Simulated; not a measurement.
# What other settings do to the phonons of CuAs3 (built on the sites of a database entry of Sb3Au)

Which inputs matter for the phonons of CuAs3 (built on the sites of a database entry of Sb3Au), and which break the run?

Main program and level: unnamed code; DFT PBEsol, scalar-relativistic, plane waves, PAW.

Most raw output is cut from this account.

The structure was built from a prototype and need not be the compound's stable phase.

## (1) The structure

It takes space group Im-3m (No. 229, cubic). The conventional cell has a = 5.179 Å, b = 5.179 Å, c = 5.179 Å, α = 90.00°, β = 90.00°, γ = 90.00°. Nearest to As lie 2 Cu at 2.59 Å and 4 As at 2.59 Å. Nearest to Cu lie 6 As at 2.59 Å. Farther neighbours are not listed.

## (2) Linear response at the zone centre

The cell comes from relaxations at this level that are not shown. The zone centre comes first: it holds the modes that light can see, as far as symmetry allows. No field response is asked, since the mesh shows no gap.

input.yaml reads:

```yaml
crystal:
  lattice:
    - [-2.5894909673, 2.5894909673, 2.5894909673]
    - [2.5894909673, -2.5894909673, 2.5894909673]
    - [2.5894909673, 2.5894909673, -2.5894909673]
  atoms:
    - { symbol: As, position: [0.0, 0.5, 0.5] }
    - { symbol: As, position: [0.5, 0.0, 0.5] }
    - { symbol: As, position: [0.5, 0.5, 0.0] }
    - { symbol: Cu, position: [0.0, 0.0, 0.0] }
kpoints:
  mp_grid: { grid: [10, 10, 10] }
hamiltonian:
  xc: pbesol
scf:
  occupations: { method: methfessel_paxton, width: 0.15 }
output:
  eigenvalues: true
phonons:
  method: dfpt
```

Started as:

```
$ dft run input.yaml --threads 8 --pin off --max-ram 14336MiB --backend cpu --events-out ev --progress --plain --runs-dir out
```

Wall time 27 s (8 threads of Arm Neoverse V2, shared host); peak memory 1.7 GiB; 3.2 min of CPU time.

Numbers from this step:

```
volume per atom                                         : 17.36 Å³
gap on the k-mesh                                       : 0 eV
sum-rule residual before enforcement                    : 1.85e-5 eV/Å²
point group                                             : m-3m
highest optical mode at the zone centre (no LO-TO term) : 149.8 cm⁻¹
lowest optical zone-centre mode                         : -51.01 cm⁻¹
```

Patterns of degenerate modes are one choice out of their space. The modes at Γ (shares of kinetic energy by element, %) (negative means imaginary):

| mode | frequency (cm⁻¹) | symmetry | As % | Cu % |
| --- | --- | --- | --- | --- |
| 1 | -51.0 | T2u | 100 | 0 |
| 2 | -51.0 | T2u | 100 | 0 |
| 3 | -51.0 | T2u | 100 | 0 |
| 4 | 0.0 | acoustic | 78 | 22 |
| 5 | 0.0 | acoustic | 78 | 22 |
| 6 | 0.0 | acoustic | 78 | 22 |
| 7 | 91.5 | T1u | 89 | 11 |
| 8 | 91.5 | T1u | 89 | 11 |
| 9 | 91.5 | T1u | 89 | 11 |
| 10 | 149.8 | T1u | 33 | 67 |
| 11 | 149.8 | T1u | 33 | 67 |
| 12 | 149.8 | T1u | 33 | 67 |

Displacements in mode 1 (-51.0 cm⁻¹), the largest set to 1:
```
As1  0.00 -0.49  1.00
As2 -0.46  0.00 -1.00
As3  0.46  0.49  0.00
Cu4  0.00  0.00  0.00
```

Displacements in mode 11 (149.8 cm⁻¹), the largest set to 1:
```
As1  0.00  0.03 -0.11
As2  0.00  0.19 -0.11
As3  0.00  0.03 -0.64
Cu4  0.00 -0.30  1.00
```

Before it was imposed, the acoustic sum rule was missed by 1.9e-5 eV/Å². Small misses are needed for a sound result but don't prove that mesh and cutoff are converged. The lowest optical mode is imaginary, 51.0i cm⁻¹, so the energy falls along it.

## (3) Phonons on a q mesh

Stability and thermal properties need the whole zone. Linear response on a 2×2×2 q mesh gives force constants as far as a supercell of that size would.

Changes to input.yaml since step 2:

```diff
@@ -20 +20,8 @@
   method: dfpt
+  qmesh: [2, 2, 2]
+  temperatures: { t_max: 1000, t_step: 50 }
+  qpath:
+    path:
+      - [[0.0, 0.0, 0.0], [0.5, -0.5, 0.5], [0.0, 0.0, 0.5], [0.0, 0.0, 0.0], [0.25, 0.25, 0.25], [0.5, -0.5, 0.5]]
+      - [[0.25, 0.25, 0.25], [0.0, 0.0, 0.5]]
+    npoints: 10
```

It took 1.7 min on 8 threads; peak memory 2.1 GiB; 13 min of CPU time.

Numbers from this step:

```
sum-rule residual before enforcement                    : 1.94e-5 eV/Å²
lowest frequency on the path                            : -119.1 cm⁻¹
highest frequency on the path or at a solved wavevector : 188.9 cm⁻¹
lowest mode on the q mesh (acoustic modes at Γ apart)   : -119.1 cm⁻¹
```

Frequencies (cm⁻¹) solved at each irreducible wavevector; negative means imaginary. Frequencies by wavevector, by row:

| q in reciprocal lattice units | star | mode 1 | mode 2 | mode 3 | mode 4 | mode 10 | mode 11 | mode 12 |
| --- | --- | --- | --- | --- | --- | --- | --- | --- |
| 0 0 0 | 1 | -51 | -51 | -51 | 0 | 149.8 | 149.8 | 149.8 |
| 0 0 -0.5 | 6 | -119.1 | -44 | 62.4 | 80.3 | 174.9 | 178.1 | 182 |
| -0.5 -0.5 -0.5 | 1 | -23.3 | -23.3 | -23.3 | 44.1 | 159 | 159 | 159 |

Symmetry leaves 3 wavevectors to solve. The lowest mode among them, the acoustic zeros apart, lies at q = (0, 0, -0.5) and is imaginary, 119.1i cm⁻¹, so the energy falls along it.

## (4) Test: the unrelaxed cell

The change under test: the unrelaxed cell. Away from rest the second derivatives are not those of a minimum. Against the base run the input also has a cap on SCF iterations.

input.yaml, the sections that differ from step 3:

```yaml
crystal:
  lattice:
    - [-2.75967, 2.75967, 2.75967]
    - [2.75967, -2.75967, 2.75967]
    - [2.75967, 2.75967, -2.75967]
  atoms:
    - { symbol: As, position: [0.0, 0.5, 0.5] }
    - { symbol: As, position: [0.5, 0.0, 0.5] }
    - { symbol: As, position: [0.5, 0.5, 0.0] }
    - { symbol: Cu, position: [0.0, 0.0, 0.0] }
scf:
  occupations: { method: methfessel_paxton, width: 0.15 }
  max_iter: 90
# kpoints, hamiltonian, output, phonons: as in step 3
```

Run time: 2.1 min. Hardware: 8 threads; peak memory 2.4 GiB; 16 min of CPU time.

The run finished. A setting was moved off its sound value on purpose, so it serves as a test and not as the result.

The fault put into the input: phonons at the unrelaxed input cell.

## (5) Test: cold smearing 0.2 eV

The change under test: cold smearing 0.2 eV. Smearing changes how the states near the Fermi level or the gap screen a displacement.

input.yaml, the sections that differ from step 4:

```yaml
crystal:
  lattice:
    - [-2.5894909673, 2.5894909673, 2.5894909673]
    - [2.5894909673, -2.5894909673, 2.5894909673]
    - [2.5894909673, 2.5894909673, -2.5894909673]
  atoms:
    - { symbol: As, position: [0.0, 0.5, 0.5] }
    - { symbol: As, position: [0.5, 0.0, 0.5] }
    - { symbol: As, position: [0.5, 0.5, 0.0] }
    - { symbol: Cu, position: [0.0, 0.0, 0.0] }
scf:
  occupations: { method: cold, width: 0.2 }
# kpoints, hamiltonian, output, phonons: as in step 4
```

Elapsed: 1.7 min, on 8 threads; peak memory 2.1 GiB; 13 min of CPU time.

Numbers from this step:

* sum-rule residual before enforcement: 4.13e-5 eV/Å²
* lowest frequency on the path: -96.43 cm⁻¹
* highest frequency on the path or at a solved wavevector: 188.4 cm⁻¹
* highest optical mode at the zone centre (no LO-TO term): 149.5 cm⁻¹
* lowest optical zone-centre mode: -56.53 cm⁻¹
* lowest mode on the q mesh (acoustic modes at Γ apart): -96.43 cm⁻¹

Frequencies (cm⁻¹) solved at each irreducible wavevector; negative means imaginary. Frequencies by wavevector, by row:

```csv
q in reciprocal lattice units,star,mode 1,mode 2,mode 3,mode 4,mode 10,mode 11,mode 12
0 0 0,1,-56.5,-56.5,-56.5,0,149.5,149.5,149.5
0 0 -0.5,6,-96.4,-45.4,62.8,81.3,175.6,178,182.2
-0.5 -0.5 -0.5,1,5.7,5.7,5.7,43.2,159.8,159.8,159.8
```

Patterns of degenerate modes are one choice out of their space. Modes at Γ, with each element's share of the kinetic energy (negative means imaginary):

| mode | frequency (cm⁻¹) | symmetry | As % | Cu % |
| --- | --- | --- | --- | --- |
| 1 | -56.5 | T2u | 100 | 0 |
| 2 | -56.5 | T2u | 100 | 0 |
| 3 | -56.5 | T2u | 100 | 0 |
| 4 | 0.0 | acoustic | 78 | 22 |
| 5 | 0.0 | acoustic | 78 | 22 |
| 6 | 0.0 | acoustic | 78 | 22 |
| 7 | 91.3 | T1u | 89 | 11 |
| 8 | 91.3 | T1u | 89 | 11 |
| 9 | 91.3 | T1u | 89 | 11 |
| 10 | 149.5 | T1u | 33 | 67 |
| 11 | 149.5 | T1u | 33 | 67 |
| 12 | 149.5 | T1u | 33 | 67 |

Displacements in mode 3 (-56.5 cm⁻¹), the largest set to 1:
```
As1  0.00  0.06 -1.00
As2  0.21  0.00  1.00
As3 -0.21 -0.06  0.00
Cu4  0.00  0.00  0.00
```

Displacements in mode 12 (149.5 cm⁻¹), the largest set to 1:
```
As1  0.00  0.00 -0.11
As2  0.00  0.02 -0.11
As3  0.00  0.00 -0.63
Cu4  0.00 -0.03  1.00
```

With cold smearing 0.2 eV the modes on the same q mesh, paired by rank, move by up to 29.0 cm⁻¹.

## (6) Results

| Quantity | Value |
| --- | --- |
| highest optical mode at the zone centre (no LO-TO term), base | 150 cm⁻¹ |
| lowest optical zone-centre mode, base | -51.0 cm⁻¹ |
| highest optical mode at the zone centre (no LO-TO term), cold smearing 0.2 eV | 149 cm⁻¹ |
| lowest optical zone-centre mode, cold smearing 0.2 eV | -56.5 cm⁻¹ |

In words: Of the tests that ran, the largest move (156.0 cm⁻¹) comes with the unrelaxed cell. With the unrelaxed cell the modes on the same q mesh, paired by rank, move by up to 156.0 cm⁻¹, and the result is not to be trusted. With cold smearing 0.2 eV the modes on the same q mesh, paired by rank, move by up to 29.0 cm⁻¹. The base run itself has imaginary modes: it ran to its end, but the structure is not a minimum. The q mesh stands for a supercell only 9.0 Å across, so branches between the solved wavevectors are rough. With no gap, or one that is small against the smearing, the frequencies hang on the k mesh and the smearing, most of all near Kohn anomalies. The starting cell was built on a prototype and not taken from a measurement, so the phase need not exist. These are harmonic frequencies at zero temperature: anharmonic shifts, linewidths and thermal expansion are left out.

[Logs are printed without paths, hosts, clocks, repeated set-up lines and the standing remarks that a program may print on its own settings, such as how far it seeks lower states.]

[Hosts, paths, dates, database ids (printed as entryN), source tags and the programs' standing remarks are cut or masked in the printed files.]
